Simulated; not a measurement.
# Minibands of CdI2/GeI2 superlattices, part 4 of 4

Wanted: band edges and complex bands along the stacking of CdI2/GeI2. The crystals are CdI2 1T layers and GeI2 1T layers, on a common net of side 4.25 Å (-0.7 % and +0.0 % against typed lattice constants near PBE's). Layer spacings come from each crystal relaxed along the normal on that net, and the joins take the mean spacing. The stacks are then relaxed. The first steps treat the bulk crystals alone.

PBE+D3(BJ) DFT, plane waves, PAW files (the session's first sound run).

So far, gap on path (eV): step 3 (the bulk crystal and its band edges, strain -0.007, crystal CdI2 1T layers) 2.29; step 5 (band edges, strain 0, crystal GeI2 1T layers) 1.89; step 7 (band edges of the superlattice, atomic layers of each crystal 3×12) 1.92; step 10 (band edges of the superlattice, atomic layers of each crystal 6×3) 1.88.

## 11. Minibands and complex bands along the stacking, atomic layers of each crystal 6×3

This step: PBE DFT, plane waves, PAW files; complex bands by layer matching along the plane's normal.

The whole cell is now the period, so open channels are minibands and Im kz is the decay through the stack.

input.yaml reads:

```yaml
crystal:
  lattice:
    - [4.25, 0.0, 0.0]
    - [-2.125, 3.6806079661, 0.0]
    - [0.0, 0.0, 20.4417007386]
  atoms:
    - { symbol: I, position: [0.3333333333, 0.6666666667, 0.0] }
    - { symbol: Cd, position: [0.0, 0.0, 0.084472356] }
    - { symbol: I, position: [0.6666666667, 0.3333333333, 0.1689447119] }
    - { symbol: I, position: [0.3333333333, 0.6666666667, 0.3336459193] }
    - { symbol: Cd, position: [0.0, 0.0, 0.4181182753] }
    - { symbol: I, position: [0.6666666667, 0.3333333333, 0.5025906312] }
    - { symbol: I, position: [0.3333333333, 0.6666666667, 0.6662478173] }
    - { symbol: Ge, position: [0.0, 0.0, 0.7512953156] }
    - { symbol: I, position: [0.6666666667, 0.3333333333, 0.836342814] }
kpoints:
  mp_grid: { grid: [8, 8, 2] }
scf:
  occupations: { method: fixed }
  max_iter: 120
hamiltonian:
  xc: pbe
output:
  eigenvalues: true
  transmission:
    leads: [[0, 0]]
    kpoints: [[0.0, 0.0], [0.0, -0.5]]
    e_range: [-1.5, 3.38]
    de: 0.07
```

Started as:

```console
$ dft run input.yaml --threads 4 --pin off --max-ram 10240MiB --backend cpu --events-out ev --progress --plain --runs-dir out
```

Numbers of over 12 decimals in the logs are rounded to 6 here.

Output:

```text
[...]
Crystal: 9 atoms, lattice volume = 319.761 Å³
Basis set: ecut = 420 eV, 6219 PW (Γ)
Bands: 94, of which v1, the nominal top of the filled ones, is band 78 counted from 1 (77 counted from 0)
Symmetry: 12 space group operations
[...]
k-points: 20 of 128
[...]
SCF iter   1: F=—  HF=-65885.777864 eV  |F-HF|=—  |Δ(HF+E_count)|=         —  Δρ=6.87e-4  dr2=8.69e-3  ethr=1.77e-3  ⟨swp⟩=5.0  Hψ=5827  notcnv=0  defer=266
[...]
SCF iter   7: F=-65885.777502 eV  HF=-65885.777502 eV  |F-HF|=1.19e-9  |Δ(HF+E_count)|=   2.01e-7  Δρ=4.20e-6  dr2=7.61e-8  ethr=6.41e-11  ⟨swp⟩=12.5  Hψ=10120  notcnv=0
SCF 1 converged in 7 iterations: F = -65885.777502 eV  dr2 = 7.61e-8
[...]
transmission: 26 of 52 steps passed
transmission: 52 of 52 steps passed
SCF converged after 7 iterations
Free energy (F): -65885.777502 eV
[...]
Internal energy: -65885.777502 eV  (E = F + TS)
E sigma→0 (E₀):  -65885.777502 eV
Fermi energy:    6.346070 eV
[...]
--- Band table (eV; the first three rows and the last of 20) ---
  k-point 0: bands = [... 74 lower, 5.8300, 5.9059, 5.9059, 5.9591, 8.4214, 8.7203, 9.0369, 9.0369, ... 12 higher]
  k-point 1: bands = [... 74 lower, 5.8230, 5.9094, 5.9094, 6.1390, 8.3399, 8.8442, 9.0369, 9.0369, ... 12 higher]
  k-point 2: bands = [... 74 lower, 5.8046, 5.8242, 5.9152, 6.3305, 8.7391, 9.0960, 9.2283, 9.3813, ... 12 higher]
  k-point 19: bands = [... 74 lower, 5.2065, 5.5525, 5.6302, 6.0149, 8.7422, 9.0625, 9.8299, 10.0148, ... 12 higher]
--- Transmission ---
  basis      : 139 plane waves across, 26 finite elements along
  points     : 2, as listed
[...]
crystal 0  : I6Cd2Ge1, at the sites [0, 0], period 20.4417 Å: whole cells are its period
[...]
channels       : 0.000000e0 a spin
[...]
slowest decay  : 0.2260 /Å at (0.0000, 0.0000)
```

It took 39 s on 4 threads of Arm Neoverse N1, shared host; peak memory 1.1 GiB; 2.5 min of CPU time.

Numbers from this step:

```yaml
decay_constant_at_the_filling_level_zone_centre: 0.2260 Å⁻¹
decay_constant_at_the_filling_level_slowest_listed_point: 0.226 Å⁻¹
```

Lower lead, k parallel (0, 0); values up to 0.8816 1/Å, a degenerate pair printed once or twice; energies at which all values exceed this have no row. Table of Im kz of the slowest decaying states by energy, zero at the highest filled level on the SCF mesh:

| energy (eV) | decay 1 (Å⁻¹) | decay 2 (Å⁻¹) | decay 3 (Å⁻¹) |
| --- | --- | --- | --- |
| -1.430 | 0.622 | - | - |
| -1.220 | 0.434 | - | - |
| -1.010 | 0.282 | - | - |
| -0.800 | - | - | - |
| -0.590 | 0.0185 | 0.170 | - |
| -0.380 | 0.250 | - | - |
| -0.170 | 0.0556 | 0.415 | - |
| -0.030 | 0.117 | 0.470 | - |
| 0.180 | 0.164 | 0.526 | - |
| 0.390 | 0.194 | 0.562 | - |
| 0.600 | 0.212 | 0.587 | - |
| 0.810 | 0.223 | 0.603 | - |
| 1.020 | 0.226 | 0.613 | - |
| 1.230 | 0.221 | 0.618 | - |
| 1.370 | 0.212 | 0.618 | - |
| 1.580 | 0.190 | 0.615 | 0.851 |
| 1.790 | 0.147 | 0.608 | 0.817 |
| 2.000 | 0.595 | 0.786 | - |
| 2.210 | 0.0708 | 0.575 | 0.755 |
| 2.420 | 0.544 | 0.725 | - |
| 2.630 | 0.0865 | 0.465 | 0.694 |
| 2.770 | 0.0980 | 0.473 | 0.672 |
| 2.980 | 0.528 | 0.639 | - |
| 3.190 | 0.160 | 0.544 | 0.602 |

Lower lead, k parallel (0, -0.5); values up to 0.8816 1/Å, a degenerate pair printed once or twice; energies at which all values exceed this have no row. Im kz of the slowest decaying states against energy, zero at the highest filled level on the SCF mesh:

| energy (eV) | decay 1 (Å⁻¹) | decay 2 (Å⁻¹) | decay 3 (Å⁻¹) | decay 4 (Å⁻¹) |
| --- | --- | --- | --- | --- |
| -1.5000 | 0.0776 | 0.185 | - | - |
| -1.2200 | 0.0547 | 0.104 | 0.140 | - |
| -1.0100 | 0.0829 | 0.117 | - | - |
| -0.7300 | 0.0360 | 0.0406 | 0.182 | - |
| -0.5200 | 0.0899 | 0.144 | 0.215 | - |
| -0.2400 | 0.181 | 0.240 | 0.283 | - |
| -0.0300 | 0.216 | 0.252 | 0.334 | - |
| 0.2500 | 0.246 | 0.259 | 0.378 | - |
| 0.5300 | 0.259 | 0.264 | 0.408 | - |
| 0.7400 | 0.255 | 0.272 | 0.424 | 0.873 |
| 1.0200 | 0.242 | 0.276 | 0.439 | 0.835 |
| 1.2300 | 0.227 | 0.275 | 0.446 | 0.807 |
| 1.5100 | 0.193 | 0.266 | 0.450 | 0.769 |
| 1.7200 | 0.146 | 0.255 | 0.451 | 0.739 |
| 2.0000 | 0.236 | 0.447 | 0.699 | - |
| 2.2800 | 0.117 | 0.221 | 0.439 | 0.657 |
| 2.4900 | 0.160 | 0.216 | 0.430 | 0.625 |
| 2.7700 | 0.155 | 0.207 | 0.412 | 0.580 |
| 2.9800 | 0.0149 | 0.195 | 0.393 | 0.546 |
| 3.2600 | 0.175 | 0.195 | 0.352 | 0.498 |

At the listed wavevectors the last open channel is at -0.24 eV and the next at +1.93 eV on the grid. At +0.95 eV, the grid energy nearest the filling level (the middle of the gap on the SCF mesh), the slowest state at the listed wavevectors decays with κ = 0.226 Å⁻¹, its amplitude falling by e over 4.4 Å.

## 12. Relaxing the interfaces, stack CdI2 3 / GeI2 3, atomic layers of each crystal 3×3

This step: PBE+D3(BJ) DFT, plane waves, PAW files.

System of this step: CdI2 (3) / GeI2 (3). The cell holds 6 atoms: 4 I, 1 Cd and 1 Ge. Cell: a = 4.250 Å, b = 4.250 Å, c = 13.621 Å, α = 90.0°, β = 90.0°, γ = 120.0°. Regions: 0: CdI2, 3 atoms (2 I and 1 Cd); 1: GeI2, 3 atoms (2 I and 1 Ge). The structure's axis is c.

The stack is relaxed at a fixed cell, since the spacings at the joins were only estimated. The total length stays as laid.

input.yaml reads:

```yaml
crystal:
  lattice:
    - [4.25, 0.0, 0.0]
    - [-2.125, 3.6806079661, 0.0]
    - [0.0, 0.0, 13.6214107033]
  atoms:
    - { symbol: I, position: [0.3333333333, 0.6666666667, 0.0] }
    - { symbol: Cd, position: [0.0, 0.0, 0.1267679728] }
    - { symbol: I, position: [0.6666666667, 0.3333333333, 0.2535359455] }
    - { symbol: I, position: [0.3333333333, 0.6666666667, 0.4991368817] }
    - { symbol: Ge, position: [0.0, 0.0, 0.6267679728] }
    - { symbol: I, position: [0.6666666667, 0.3333333333, 0.7543990638] }
kpoints:
  mp_grid: { grid: [8, 8, 2] }
scf:
  occupations: { method: fixed }
  max_iter: 120
hamiltonian:
  xc: pbe
  dispersion: d3bj
output:
  eigenvalues: false
  forces: true
relax:
  f_tol: 0.02
  max_steps: 40
```

Output:

```text
[...]
Crystal: 6 atoms, lattice volume = 213.074 Å³
Basis set: ecut = 420 eV, 4167 PW (Γ), exchange–correlation on 60×60×192 points (8 copies of the dense FFT grid, shifted against one another)
Bands: 62, of which v1, the nominal top of the filled ones, is band 51 counted from 1 (50 counted from 0)
Symmetry: 12 space group operations
[...]
k-points: 20 of 128
[...]
F+E_penalty+E_count = -42605.69301325 eV   max|allowed force component| = 3.930e-3 eV/Å
  atoms:
    - { symbol: I, position: [0.333333, 0.666667, 1.6666640290097234e-11] }
    - { symbol: Cd, position: [0.0, 0.0, 0.126768] }
    - { symbol: I, position: [0.666667, 0.333333, 0.253536] }
    - { symbol: I, position: [0.333333, 0.666667, 0.499137] }
    - { symbol: Ge, position: [0.0, 0.0, 0.626768] }
    - { symbol: I, position: [0.666667, 0.333333, 0.754399] }
[...]
[key lines of the parts left out:]
SCF converged after 2 iterations
Free energy (F): -42605.693013 eV
Fermi energy:    6.195850 eV
```

Elapsed: 6.8 s, on 4 threads; peak memory 0.72 GiB; 26 s of CPU time.

No atom moved by 0.005 Å in the relaxation.

The largest force component on a free atom ends at 0.0039 eV/Å.

## 13. Band edges of the superlattice, atomic layers of each crystal 3×3

This step: PBE DFT, plane waves, PAW files.

Another period, with its own band edges.

Changes to input.yaml since step 12:

```diff
@@ -14,2 +14,3 @@
   mp_grid: { grid: [8, 8, 2] }
+  band_path: { path: [VBM, CBM], npoints: 24 }
 scf:
@@ -19,8 +20,6 @@
   xc: pbe
-  dispersion: d3bj
 output:
-  eigenvalues: false
-  forces: true
-relax:
-  f_tol: 0.02
-  max_steps: 40
+  eigenvalues: true
+  write_potential: true
+  write_density: true
+  volumetric_format: npy
```

Output:

```text
[...]
Crystal: 6 atoms, lattice volume = 213.074 Å³
Basis set: ecut = 420 eV, 4167 PW (Γ)
Bands: 62, of which v1, the nominal top of the filled ones, is band 51 counted from 1 (50 counted from 0)
Symmetry: 12 space group operations
[...]
k-points: 20 of 128
[...]
--- Band table (eV; the first three rows and the last of 20) ---
  k-point 0: bands = [... 47 lower, 5.5123, 5.6159, 5.7042, 5.7042, 8.3063, 8.8462, 8.8700, 8.8700, ... 7 higher]
  k-point 1: bands = [... 47 lower, 5.4435, 5.6943, 5.6943, 6.0462, 8.1677, 8.8719, 8.8719, 8.9813, ... 7 higher]
  k-point 2: bands = [... 47 lower, 5.3887, 5.5859, 5.6948, 6.1433, 8.5622, 8.9727, 9.0636, 9.3322, ... 7 higher]
  k-point 19: bands = [... 47 lower, 4.7797, 5.0419, 5.2133, 5.8821, 8.7065, 9.6554, 9.9219, 10.1761, ... 7 higher]
[key lines of the parts left out:]
SCF converged after 8 iterations
Free energy (F): -42603.787868 eV
Fermi energy:    6.195813 eV
```

It took 42 s on 4 threads; peak memory 0.69 GiB.

The searched edges give 1.88 eV, against 1.89 eV on the mesh.

## 14. Minibands and complex bands along the stacking, atomic layers of each crystal 3×3

This step: PBE DFT, plane waves, PAW files; complex bands by layer matching along the plane's normal.

The whole cell is now the period, so open channels are minibands and Im kz is the decay through the stack.

Changes to input.yaml since step 13:

```diff
@@ -14,3 +14,2 @@
   mp_grid: { grid: [8, 8, 2] }
-  band_path: { path: [VBM, CBM], npoints: 24 }
 scf:
@@ -22,4 +21,6 @@
   eigenvalues: true
-  write_potential: true
-  write_density: true
-  volumetric_format: npy
+  transmission:
+    leads: [[0, 0]]
+    kpoints: [[0.0, 0.0], [0.0, -0.5]]
+    e_range: [-1.5, 3.38]
+    de: 0.07
```

Output:

```text
[...]
Crystal: 6 atoms, lattice volume = 213.074 Å³
Basis set: ecut = 420 eV, 4167 PW (Γ)
Bands: 62, of which v1, the nominal top of the filled ones, is band 51 counted from 1 (50 counted from 0)
Symmetry: 12 space group operations
[...]
k-points: 20 of 128
[...]
k-point 19: bands = [... 47 lower, 4.7797, 5.0419, 5.2133, 5.8821, 8.7065, 9.6554, 9.9219, 10.1761, ... 7 higher]
--- Transmission ---
  basis      : 139 plane waves across, 17 finite elements along
  points     : 2, as listed
[...]
crystal 0  : I4Cd1Ge1, at the sites [0, 0], period 13.6214 Å: whole cells are its period
[...]
channels       : 0.000000e0 a spin
[...]
slowest decay  : 0.2438 /Å at (0.0000, -0.5000)
[key lines of the parts left out:]
SCF converged after 8 iterations
Free energy (F): -42603.787868 eV
Fermi energy:    6.195813 eV
```

It took 22 s on 4 threads; peak memory 0.79 GiB; 85 s of CPU time.

Lower lead, k parallel (0, 0); values up to 1.323 1/Å, a degenerate pair printed once or twice; energies at which all values exceed this have no row. Table of Im kz of the slowest decaying states by energy, zero at the highest filled level on the SCF mesh:

| energy (eV) | decay 1 (Å⁻¹) | decay 2 (Å⁻¹) | decay 3 (Å⁻¹) | decay 4 (Å⁻¹) |
| --- | --- | --- | --- | --- |
| -1.5000 | 0.646 | 1.19 | 1.19 | 1.29 |
| -1.2200 | 0.347 | 1.16 | 1.19 | 1.27 |
| -1.0100 | 0.213 | 1.14 | 1.18 | 1.25 |
| -0.7300 | 0.128 | 1.12 | 1.17 | 1.23 |
| -0.5200 | 0.154 | 1.10 | 1.16 | 1.21 |
| -0.2400 | 0.411 | 1.08 | 1.15 | 1.18 |
| -0.0300 | 0.105 | 0.486 | 1.07 | 1.13 |
| 0.2500 | 0.182 | 0.541 | 1.06 | 1.11 |
| 0.5300 | 0.223 | 0.572 | 1.07 | 1.07 |
| 0.7400 | 0.241 | 0.585 | 1.02 | 1.08 |
| 1.0200 | 0.250 | 0.593 | 0.962 | 1.07 |
| 1.2300 | 0.245 | 0.592 | 0.918 | 1.05 |
| 1.5100 | 0.220 | 0.584 | 0.865 | 1.03 |
| 1.7200 | 0.180 | 0.572 | 0.829 | 1.02 |
| 2.0000 | 0.546 | 0.787 | 0.996 | 1.16 |
| 2.2800 | 0.113 | 0.503 | 0.747 | 0.974 |
| 2.4900 | 0.111 | 0.443 | 0.718 | 0.957 |
| 2.7700 | 0.385 | 0.679 | 0.934 | 1.02 |
| 2.9800 | 0.168 | 0.462 | 0.649 | 0.917 |
| 3.2600 | 0.234 | 0.496 | 0.605 | 0.892 |

At the listed wavevectors the last open channel is at -0.17 eV and the next at +1.93 eV on the grid. At +0.95 eV, the grid energy nearest the filling level (the middle of the gap on the SCF mesh), the slowest state at the listed wavevectors decays with κ = 0.244 Å⁻¹, its amplitude falling by e over 4.1 Å.

## 15. A check of the settings

This step: PBE DFT, plane waves, PAW files; complex bands by layer matching along the plane's normal; changed: output.transmission.de = 1.0, output.transmission.e_range = [-2, 2].

This run repeats an earlier one, its twin (the minibands run), with two settings changed (output.transmission.e_range, output.transmission.de; files written aside). The setting was drawn as a possible misstep, on purpose.

Changes to input.yaml since step 14:

```diff
@@ -24,3 +24,3 @@
     kpoints: [[0.0, 0.0], [0.0, -0.5]]
-    e_range: [-1.5, 3.38]
-    de: 0.07
+    e_range: [-2, 2]
+    de: 1.0
```

Output:

```text
[...]
Crystal: 6 atoms, lattice volume = 213.074 Å³
Basis set: ecut = 420 eV, 4167 PW (Γ)
Bands: 62, of which v1, the nominal top of the filled ones, is band 51 counted from 1 (50 counted from 0)
Symmetry: 12 space group operations
[...]
k-points: 20 of 128
[...]
SCF iter   1: F=—  HF=-42603.787893 eV  |F-HF|=—  |Δ(HF+E_count)|=         —  Δρ=7.28e-4  dr2=4.25e-3  ethr=1.77e-3  ⟨swp⟩=5.0  Hψ=3938  notcnv=0  defer=153
[...]
SCF iter   8: F=-42603.787868 eV  HF=-42603.787868 eV  |F-HF|=3.09e-9  |Δ(HF+E_count)|=   1.34e-8  Δρ=1.50e-6  dr2=6.70e-9  ethr=9.80e-11  ⟨swp⟩=14.5  Hψ=5843  notcnv=0
SCF 1 converged in 8 iterations: F = -42603.787868 eV  dr2 = 6.70e-9
[...]
transmission: 34 of 34 steps passed
SCF converged after 8 iterations
Free energy (F): -42603.787868 eV
[...]
Internal energy: -42603.787868 eV  (E = F + TS)
E sigma→0 (E₀):  -42603.787868 eV
Fermi energy:    6.195813 eV
[...]
--- Band table (eV; the first three rows and the last of 20) ---
  k-point 0: bands = [... 47 lower, 5.5123, 5.6159, 5.7042, 5.7042, 8.3063, 8.8462, 8.8700, 8.8700, ... 7 higher]
  k-point 1: bands = [... 47 lower, 5.4435, 5.6943, 5.6943, 6.0462, 8.1677, 8.8719, 8.8719, 8.9813, ... 7 higher]
  k-point 2: bands = [... 47 lower, 5.3887, 5.5859, 5.6948, 6.1433, 8.5622, 8.9727, 9.0636, 9.3322, ... 7 higher]
  k-point 19: bands = [... 47 lower, 4.7797, 5.0419, 5.2133, 5.8821, 8.7065, 9.6554, 9.9219, 10.1761, ... 7 higher]
--- Transmission ---
  basis      : 139 plane waves across, 17 finite elements along
  points     : 2, as listed
[...]
crystal 0  : I4Cd1Ge1, at the sites [0, 0], period 13.6214 Å: whole cells are its period
[...]
channels       : 0.000000e0 a spin
[...]
slowest decay  : 0.2406 /Å at (0.0000, -0.5000)
```

Wall time 11 s (4 threads); peak memory 0.92 GiB; 41 s of CPU time.

This number moved little. The least decay constant is 0.241 Å⁻¹ against 0.244 Å⁻¹ in the twin: a change of -1 %, at 0.48 times the CPU time.

The two runs compared:

| quantity | this run | sound run | difference |
| --- | --- | --- | --- |
| decay constant at the filling level, zone centre (Å⁻¹) | 0.24949 | 0.24889 | 6.0e-4 |
| decay constant at the filling level, slowest listed point (Å⁻¹) | 0.2406 | 0.2438 | -0.00320 |

## 16. What came out

* gap, 3+12 layers: 1.92 eV
* gap, 6+3 layers: 1.88 eV
* gap, 3+3 layers: 1.88 eV
* least decay at +0.95 eV, listed points, 3+12 layers: 0.287 Å⁻¹
* least decay at +0.95 eV, listed points, 6+3 layers: 0.226 Å⁻¹
* least decay at +0.95 eV, listed points, 3+3 layers: 0.244 Å⁻¹

What this shows: The gap is smallest for 6+3 layers and largest for 3+12, a spread of 0.037 eV (1.88 to 1.92 eV). Both layers differ between these two. Thickening the second crystal alone, from 3 to 12 planes, takes the gap from 1.88 to 1.92 eV. A semilocal functional narrows gaps.

[Logs are printed without paths, hosts, clocks, repeated set-up lines and the standing remarks that a program may print on its own settings, such as how far it seeks lower states.]

[Hosts, paths, dates, database ids (printed as entryN), source tags and the programs' standing remarks are cut or masked in the printed files.]
